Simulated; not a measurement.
Computed results, one entry a study.

**RbNbS3, from a guessed structure to a relaxed one**

Symmetry: Pm-3m, No. 221, cubic system. Conventional cell: a = 4.880 Å, b = 4.880 Å, c = 4.880 Å, α = 90.00°, β = 90.00°, γ = 90.00°. Nb has 6 S at 2.44 Å nearest. Rb has 12 S at 3.45 Å nearest. S has 2 Nb at 2.44 Å and 4 Rb at 3.45 Å nearest. Farther neighbours and most contacts between anions are not listed.

- method: DFT, r2SCAN, plane-wave PAW, default files, scalar-relativistic, no spin, cell and ions relaxed at zero pressure (and 1 further level or step)
- program: unnamed code
- settings of one run: cutoff 500 eV, 5×5×5 k-mesh, Fermi-Dirac occupations, smearing width 0.05 eV
- cost: 2 runs, 13 s in all on 4 threads of Arm Neoverse V2, shared host (the runs of this entry)
- notes: Bands cross the Fermi level, so it is a metal or semimetal at this level. The runs have no spin, and magnetism wasn’t tested.
- space group, relaxed: Pm-3m
- conventional cell: a = 4.880, b = 4.880, c = 4.880 Å; α = 90.0°, β = 90.0°, γ = 90.0°
- volume per atom: 23.25 Å³ (guess 27.10)

RbNbS3 relaxes to Pm-3m with a = 4.880, b = 4.880 and c = 4.880 Å. The guessed volume was 17 % too large.

[Hosts, paths, dates, database ids (printed as entryN), source tags and the programs' standing remarks are cut or masked in the printed files.]
